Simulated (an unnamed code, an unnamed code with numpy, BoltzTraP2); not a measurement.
# What limits the mobility in Ba2TeS (invented, alpha-NaFeO2 type)

Aim: how strongly do carriers in Ba2TeS (invented, alpha-NaFeO2 type) couple to the lattice, and what mobility can be expected? The cell was relaxed beforehand at this level; its volume lies 8.2 % under that of the starting entry.

Method: DFT LDA, scalar-relativistic, plane waves, PAW, in the unnamed code.

## 1. Starting point

It takes space group R-3m (No. 166, trigonal). Conventional cell: a = 4.625 Å, b = 4.625 Å, c = 22.875 Å, α = 90.00°, β = 90.00°, γ = 120.00°. Nearest to S lie 6 Ba at 3.18 Å. Nearest to Te lie 6 Ba at 3.39 Å. Ba has 3 S at 3.18 Å and 3 Te at 3.39 Å nearest. Farther neighbours and most contacts between anions are not listed.

## 2. Tighter thresholds

The runs that follow take small differences, which need a base closer to rest than an ordinary relaxation gives.

File input.yaml:

```yaml
crystal:
  lattice:
    - [2.3125812131, 1.3351693859, 7.6249972134]
    - [-2.3125812131, 1.3351693859, 7.6249972134]
    - [0.0, -2.6703387718, 7.6249972134]
  atoms:
    - { symbol: S, position: [1.0, 0.0, 0.0] }
    - { symbol: Te, position: [0.5, 0.5, 0.5] }
    - { symbol: Ba, position: [0.2578414583, 0.2578414583, 0.2578414583] }
    - { symbol: Ba, position: [0.7421585417, 0.7421585417, 0.7421585417] }
kpoints:
  mp_grid: { grid: [9, 9, 9] }
hamiltonian:
  xc: lda
scf:
  occupations: { method: fixed }
output:
  forces: true
  stress: true
  eigenvalues: true
relax:
  adjacent_minimum: "off"
  f_tol: 0.001
  max_steps: 60
  cell: { stress_tol: 0.01 }
```

Run with:

```sh
$ dft run input.yaml --threads 2 --pin off --max-ram 5120MiB --backend cpu --events-out ev --progress --plain --runs-dir out
```

Numbers of over 12 decimals in the logs are rounded to 6 here.

The program printed:

```text
[...]
cell:  # Å, volume = 141.2385 Å³
    - [2.312852, 1.335326, 7.621966]
    - [-2.312852, 1.335326, 7.621966]
    - [0, -2.670651, 7.621966]
  atoms:
    - { symbol: S, position: [1.0, -5.551115123125783e-17, 0.0] }
    - { symbol: Te, position: [0.5, 0.5, 0.5] }
    - { symbol: Ba, position: [0.257834, 0.257834, 0.257834] }
    - { symbol: Ba, position: [0.742166, 0.742166, 0.742166] }
[key lines of the parts left out:]
SCF converged after 6 iterations
Free energy (F): -19263.757292 eV
Fermi energy:    6.828723 eV
P = ⅓ Tr σ = 0.0008 GPa (0.008 kbar)
```

It took 47 s on 2 threads of Arm Neoverse V1, shared host; peak memory 0.57 GiB; 93 s of CPU time.

Little changed from the start: no atom moved by 0.005 Å and no cell edge by 0.1 %.

This step gave:

```
free energy                         : -19263.7573 eV
pressure                            : 7.89e-4 GPa
energy per atom                     : -4815.9393 eV
volume per atom                     : 35.31 Å³
VBM k                               : 0, 0, 0
CBM k                               : 0.1111, -0.4444, -0.4444
gap on the ground-state mesh        : 1.352 eV
direct gap on the ground-state mesh : 1.670 eV
```

## 3. Effective masses

Central differences along 13 directions give the curvature at each extremum. Two step lengths are used, which the caption names.

File input.yaml:

```yaml
crystal:
  lattice:
    - [2.3128516289, 1.3353255105, 7.6219660918]
    - [-2.3128516289, 1.3353255105, 7.6219660918]
    - [0.0, -2.670651021, 7.6219660918]
  atoms:
    - { symbol: S, position: [1.0, 0.0, 0.0] }
    - { symbol: Te, position: [0.5, 0.5, 0.5] }
    - { symbol: Ba, position: [0.2578335568, 0.2578335568, 0.2578335568] }
    - { symbol: Ba, position: [0.7421664432, 0.7421664432, 0.7421664432] }
kpoints:
  mp_grid: { grid: [9, 9, 9] }
hamiltonian:
  xc: lda
scf:
  occupations: { method: gaussian, width: 0.01 }
  n_extra_bands: 10
output:
  eigenvalues: true
  eigenstates:
    kpoints:
      - [0.0, -0.5, -0.5]
      - [0.002944814, -0.502944814, -0.5]
      - [0.001700189, -0.498299811, -0.503400378]
      - [0.009704589, -0.490295411, -0.490295411]
      - [0.003284513, -0.500880083, -0.502404431]
      - [0.000880083, -0.503284513, -0.497595569]
      - [0.008944478, -0.495220118, -0.49313782]
      - [-0.004779882, -0.508944478, -0.50686218]
      [... 151 more points cut here ...]
checkpoint:
  read: start.run
  write: ck
  compress: false
  write_wavefunctions: false
  write_every: 100000
```

The program printed:

```text
[...]
Crystal: 4 atoms, lattice volume = 141.239 Å³
Basis set: ecut = 420 eV, 2779 PW (Γ), FFT grids on a1−a3, a2−a3, a3
Bands: 31, of which v1, the nominal top of the filled ones, is band 21 counted from 1 (20 counted from 0)
Symmetry: 12 space group operations
[...]
k-points: 85 of 729
[...]
--- Band table (eV; the first three rows and the last of 85) ---
  k-point 0: bands = [... 17 lower, 5.1540, 6.5054, 6.8287, 6.8287, 9.6753, 9.8314, 9.8314, 9.9394, ... 6 higher]
  k-point 1: bands = [... 17 lower, 5.2065, 6.2694, 6.4916, 6.7330, 9.6728, 9.9132, 10.0920, 10.2502, ... 6 higher]
  k-point 2: bands = [... 17 lower, 5.2689, 5.8575, 6.1709, 6.5380, 9.3916, 10.3121, 10.6370, 10.7590, ... 6 higher]
  k-point 84: bands = [... 17 lower, 5.2906, 5.7846, 6.3883, 6.4995, 9.4789, 10.0403, 10.4154, 10.7412, ... 6 higher]
[key lines of the parts left out:]
SCF converged after 3 iterations
Free energy (F): -19263.757292 eV
Fermi energy:    7.504584 eV
```

Run time: 26 s. Hardware: 2 threads; peak memory 0.6 GiB.

This step gave:

```
gap                             : 1.319 eV
least direct gap at the extrema : 1.639 eV
```

Principal masses from central differences at 0.008 and 0.03 1/Å; none where several bands meet, where no mass tensor could be fitted or where the gap at the point is too small for a parabola; further search points (duplicates, points on the flank of a listed extremum, points without a mass tensor) are left out. Band extrema:

```csv
band,point,k1,k2,k3,valleys in the zone,degeneracy,E - E_VBM (eV),direct gap there (eV),m1 (m_e),m2 (m_e),m3 (m_e),DOS mass of one valley (m_e),conductivity mass (m_e),non-parabolicity (1/eV)
conduction,F,0,-0.5,-0.5,3,1,1.319,1.639,0.261,0.293,1.33,0.467,0.375,-
valence,Γ,0,0,0,1,2,0,2.847,-,-,-,-,-,-
```

The refined gap is 1.319 eV, 32 meV under the value on the ground-state mesh, which misses an extremum. Spin–orbit coupling is left out, and with these heavy atoms it can move the edges and change the masses.

## 4. Deformation potentials

Levels of different cells share no zero. Differences between bands need none; single edges are taken against a deep semicore band.

This step: DFT LDA, scalar-relativistic, plane waves, PAW (unnamed code with numpy post-processing).

Numbers from this step:

```yaml
modulus_for_uniform_scaling_voigt: 42 GPa
conduction_volume_potential: 1.762 eV, from the deepest semicore band
valence_volume_potential: -0.581 eV, from the deepest semicore band
longitudinal_constants: 70.2, 70.2, 61.1 GPa, along x, y and z of the run's Cartesian frame, ions relaxed
effective_acoustic_potentials: 1.68, 1.71 eV, electrons and holes, as the scattering model takes them: the volume part, with a shear part where a uniaxial potential or b and d were obtained; below cubic symmetry the r.m.s. over the strain directions that were run, each counted once
bulk_modulus: 42 GPa
volume_deformation_potential_of_the_gap: 2.343 eV, dE_gap/dlnV
pressure_coefficient_of_the_gap: -55.5 meV/GPa
```

Central differences at +-0.005; hydro per unit volume strain; mean over a degenerate set; potential at the nuclei: smooth potential under a Gaussian of 0.2 Å, mean over atoms; neither reference gives absolute potentials. Deformation, by row:

```csv
strain,band,point,kx (Å⁻¹),ky (Å⁻¹),kz (Å⁻¹),"dE/d(strain), from the electrostatic potential at the nuclei (eV)",the same from the deepest semicore band (eV),lowest branch less the mean (eV),highest branch less the mean (eV)
hydro,conduction,F,0.679,0.392,-0.275,-,1.762,-,-
hydro,valence,Γ,0,0,0,-,-0.581,0,0
xx,conduction,F,0.679,0.392,-0.275,-,2.248,-,-
xx,conduction,F,0,-0.784,-0.275,-,1.874,-,-
xx,valence,Γ,0,0,0,-,-1.289,-1.88,1.88
zz,conduction,F,0.679,0.392,-0.275,-,1.039,-,-
zz,valence,Γ,0,0,0,-,0.825,0,0
```

One per cent more volume, by uniform scaling, moves the gap of 1.32 eV by +23 meV.

## 5. Zone-centre phonons and dielectric response

The response to fields and displacements at Γ gives ε∞, the Born charges and the optical modes.

This step: DFT LDA, scalar-relativistic, plane waves, PAW (unnamed code).

input.yaml, the sections that differ from step 3:

```yaml
scf:
  occupations: { method: fixed }
output:
  eigenvalues: true
phonons:
  method: dfpt
  dielectric: true
  rigid_motions: translations
# crystal, kpoints, hamiltonian: as in step 3
# checkpoint: removed
```

The program printed:

```text
[...]
Crystal: 4 atoms, lattice volume = 141.239 Å³
Basis set: ecut = 420 eV, 2779 PW (Γ), exchange–correlation on 108×108×108 points (8 copies of the dense FFT grid, shifted against one another)
Bands: 26, of which v1, the nominal top of the filled ones, is band 21 counted from 1 (20 counted from 0)
Symmetry: 12 space group operations
k-points: 205 of 729 (irreducible under 2 space group operations, time reversal used)
[...]
optical modes at Γ + LO–TO along q̂ = [1.0000, 0.0000, 0.0000]:
      ω (cm⁻¹)  modes    IR ((D/Å)²/amu)
[...]
optical modes at Γ + LO–TO along q̂ = [0.0000, 1.0000, 0.0000]:
      ω (cm⁻¹)  modes    IR ((D/Å)²/amu)
[...]
optical modes at Γ + LO–TO along q̂ = [0.0000, 0.0000, 1.0000]:
      ω (cm⁻¹)  modes    IR ((D/Å)²/amu)
[...]
126.14      1             0.0000
        132.54      1             0.8686
        151.96      2            13.6487
        219.66      1             8.2967
[key lines of the parts left out:]
SCF converged after 8 iterations
Free energy (F): -19263.757294 eV
Fermi energy:    6.828725 eV
```

Elapsed: 13 min, on 2 threads; peak memory 3.7 GiB; 26 min of CPU time.

This step gave:

```yaml
cbm_k: 0.4444, 0.4444, -0.1111
point_group: -3m
```

ε∞:

```
6.02 0.00 0.00
0.00 6.02 0.00
0.00 0.00 5.88
```

ε₀ (ions relaxed, fixed cell):

```
14.22  0.00  0.00
 0.00 14.22  0.00
 0.00  0.00 13.63
```

Born charge (rows field, columns displacement) (e), principal values of the symmetric part by kind of site:

```csv
atom,atoms with these values,low,middle,high,mean
S1,1,-2.82,-2.79,-2.79,-2.80
Te2,1,-2.48,-2.48,-2.48,-2.48
Ba3,2,2.63,2.63,2.65,2.64
```

In full for S1:

```
-2.79  0.00  0.00
 0.00 -2.79  0.00
 0.00  0.00 -2.82
```

Transverse modes. Lines of the infrared spectrum (strongest = 100):

```csv
position (cm⁻¹),label,"IR intensity ((D/A)^2/amu), degenerate modes summed, relative"
75,Eg,0.0
95,Eu,33
110,A2u,31
126,A1g,0.0
152,Eu,100
174,A2u,36
```

No LO-TO term; unit eigenvectors of the mass-weighted matrix. Modes at Γ, with each element's share of the kinetic energy:

```csv
mode,frequency (cm⁻¹),symmetry,S %,Te %,Ba %
1,0.0,-,7,29,63
2,0.0,-,7,29,63
3,0.0,-,7,29,63
4,75.3,Eg,0,0,100
5,75.3,Eg,0,0,100
6,94.7,Eu,1,70,29
7,94.7,Eu,1,70,29
8,110.2,A2u,2,64,35
9,126.1,A1g,0,0,100
10,152.0,Eu,92,1,8
11,152.0,Eu,92,1,8
12,173.7,A2u,91,7,2
```

Displacements in mode 5 (75.3 cm⁻¹), the largest set to 1:
```
S1   0.00  0.00  0.00
Te2  0.00  0.00  0.00
Ba3  0.27  1.00  0.00
Ba4 -0.27 -1.00  0.00
```

Displacements in mode 8 (110.2 cm⁻¹), the largest set to 1:
```
S1   0.00  0.00  0.33
Te2  0.00  0.00  1.00
Ba3  0.00  0.00 -0.50
Ba4  0.00  0.00 -0.50
```

The ions raise the dielectric constant from 5.97 to 14.0, as means over the axes. At Γ itself the modes leave out the LO-TO term; with it the longitudinal polar modes lie above their transverse partners.

## 6. Models fed with these numbers

The masses and dielectric data now enter closed formulas: Feynman's polaron for polar coupling, and, with the potentials and the stiffness, relaxation times for acoustic, polar and impurity scattering.

This step: DFT LDA, scalar-relativistic, plane waves, PAW (unnamed code with numpy post-processing).

Numbers from this step:

```yaml
electron_hydrogenic_level: 25.9 meV, effective-mass donor or acceptor, conductivity mass and static constant
electron_bohr_radius: 19.8 Å
hole_hydrogenic_level: 48.2 meV, effective-mass donor or acceptor, conductivity mass and static constant
hole_bohr_radius: 10.7 Å
froehlich_estimate_of_the_gap_shift: -86.8 meV, zero-point, weak-coupling estimate
wannier_exciton_binding: 92.9, 16.9 meV, with eps_inf and with eps_static
```

Parabolic valleys; elastic rates added, polar scattering with in-scattering (Rode's ladder). Electrons at 300 K, model:

```csv
n = N_ionised (cm^-3),mobility (cm²/Vs),|S| (uV/K),conductivity (S/cm),power factor (uW/cm K²)
1.00e15,70.8,1077,0.0113,0.0131
1.00e16,70.5,879,0.113,0.0873
1.00e17,69.1,683,1.11,0.516
1.00e18,64.2,491,10.3,2.49
1.00e19,58,304,93,8.57
1.00e20,60,133,962,16.9
```

Parabolic valleys; elastic rates added, polar scattering with in-scattering (Rode's ladder). Holes at 300 K, model:

```csv
n = N_ionised (cm^-3),mobility (cm²/Vs),|S| (uV/K),conductivity (S/cm),power factor (uW/cm K²)
1.00e15,29.8,1105,0.00478,0.00584
1.00e16,29.8,907,0.0477,0.0392
1.00e17,29.3,710,0.47,0.237
1.00e18,27.7,518,4.43,1.19
1.00e19,24.9,330,39.8,4.34
1.00e20,24.8,155,398,9.54
```

Isotropic Froehlich model, one effective LO mode; binding, v, w, mass and radius near 0 K, while the mobility takes v and w at 300 K. Polarons, by row:

```csv
carrier,Froehlich alpha,alpha hw (meV),Feynman binding energy (meV),v,w,model mass v²/w² (band masses),radius (Å),Hellwarth mobility at 300 K (cm²/Vs)
electron,1.54,38.1,39.1,3.13,2.74,1.3,36.7,50
hole,1.96,48.7,50.3,3.19,2.68,1.42,25.2,19.4
```

300 K, model. Table of mobility by carriers; values in cm²/Vs:

```csv
carriers (cm^-3),"electron, mobility","hole, mobility"
1.0e15,70.8,29.8
1.0e16,70.5,29.8
1.0e17,69.1,29.3
1.0e18,64.2,27.7
1.0e19,58,24.9
1.0e20,60,24.8
```

Models at n = N_ionised = 1e16 cm^-3; no intervalley or optical deformation scattering. Electron mobility against temperature; values in cm²/Vs:

```csv
temperature (K),Hellwarth polaron,acoustic,polar optical,impurity,total
100,208,63100,696,20100,622
150,101,34400,221,32500,213
200,71.4,22300,123,46000,121
300,50,12200,71.3,75900,70.5
400,41.2,7900,55.1,1.1e5,54.6
500,36.1,5650,47.2,1.4e5,46.7
700,30.3,3410,38.9,2.2e5,38.2
```

Models at n = N_ionised = 1e16 cm^-3; no intervalley or optical deformation scattering. The hole mobility by temperature; values in cm²/Vs:

```csv
temperature (K),Hellwarth polaron,acoustic,polar optical,impurity,total
100,78.9,15800,295,12800,269
150,38.6,8580,93.6,20800,90.5
200,27.4,5570,52.3,29600,51.3
300,19.4,3030,30.2,49300,29.8
400,16.1,1970,23.3,71000,23
500,14.3,1410,20,94600,19.6
700,12.1,851,16.5,1.5e5,16
```

Formulas: α = (e²/4πε₀ħ)(1/ε∞ − 1/ε₀)√(m/2ħω) with the density-of-states mass of one valley; Feynman's variational v and w at temperature (Ōsaka), with Hellwarth's mobility on the conductivity mass; acoustic rate ∝ D² kT g(E)/C; Brooks–Herring impurities; elastic rates added at each energy, and the polar term solved with its in-scattering on Rode's ladder of energies E ± ħω; hydrogenic level 13.6 eV · m/ε₀² on the conductivity mass. The relaxation-time rows were computed again from the same inputs, since a first pass had left out the in-scattering and read low.

The models took:

| Quantity | Value |
| --- | --- |
| masses from | DFT LDA, scalar-relativistic, plane waves, PAW  |
| coupling from | DFT LDA, scalar-relativistic, plane waves, PAW  |
| ε∞ | 5.974  |
| ε static | 14.02  |
| LO energy | 24.8 meV, effective (Hellwarth-Biaggio B) |
| longitudinal modulus | 67.2 GPa |
| potential reference | deepest semicore band  |
| electron DOS mass | 0.467 m_e, one valley and band |
| electron conductivity mass | 0.375 m_e |
| electron valleys or bands | 3  |
| electron deformation potential | 1.68 eV (0.5 at least) |
| hole DOS mass | 0.762 m_e, one valley and band |
| hole conductivity mass | 0.696 m_e |
| hole valleys or bands | 2  |
| hole deformation potential | 1.71 eV (0.5 at least) |

## 7. Outcome

```yaml
electron_polaron: α = 1.54, binding 39.1 meV, Hellwarth mobility (polar modes) 50 cm²/Vs at 300 K
hole_polaron: α = 1.96, binding 50.3 meV, Hellwarth mobility (polar modes) 19.4 cm²/Vs at 300 K
electron_mobility_model_300_k_1e17_cm_minus3: 69.1 cm²/Vs
hole_mobility_model_300_k_1e17_cm_minus3: 29.3 cm²/Vs
electron_hydrogenic_level: 25.9 meV, effective-mass donor or acceptor, conductivity mass and static constant
electron_bohr_radius: 19.8 Å
hole_hydrogenic_level: 48.2 meV, effective-mass donor or acceptor, conductivity mass and static constant
hole_bohr_radius: 10.7 Å
froehlich_estimate_of_the_gap_shift: -86.8 meV, zero-point, weak-coupling estimate
wannier_exciton_binding: 92.9, 16.9 meV, with eps_inf and with eps_static
```

The relaxation-time mobilities include in-scattering, computed again from the inputs after a first pass without it. Both carriers couple with intermediate strength, and form large polarons of raised mass. The continuum model cannot tell whether a carrier traps itself on a few atoms, as holes do in many halides and oxides. Two models stand side by side: the polaron model dresses the carrier and counts polar modes alone, while the relaxation-time model keeps the bare mass and adds acoustic and impurity scattering, so their mobilities need not agree. Hellwarth's formula also reads low where kT is well under the phonon energy, by about 3kT/2ħω. For electrons at 300 K and 1e16 cm⁻³ the polar optical scattering limits the model's mobility. For holes at 300 K and 1e16 cm⁻³ the polar optical scattering limits the model's mobility. The masses differ strongly by direction, which one averaged mobility hides. These are closed-form models on parabolic, isotropic bands, good for trends. They leave out intervalley, optical deformation and piezoelectric scattering, so where polar coupling is weak the mobilities can be several times too high, for holes up to ten times. Semilocal functionals usually give gaps that are too small, and light masses that are too light along with them. Spin–orbit coupling is left out, which can shift and split bands of the heavier elements. The structure was built on a prototype and is not known to exist; its stability against other structures was not tested.

[Launcher and loader lines and one remark on files are left out of these logs.]

[Logs are printed without paths, hosts, clocks, repeated set-up lines and the standing remarks that a program may print on its own settings, such as how far it seeks lower states.]

[Hosts, paths, dates, database ids (printed as entryN), source tags and the programs' standing remarks are cut or masked in the printed files.]
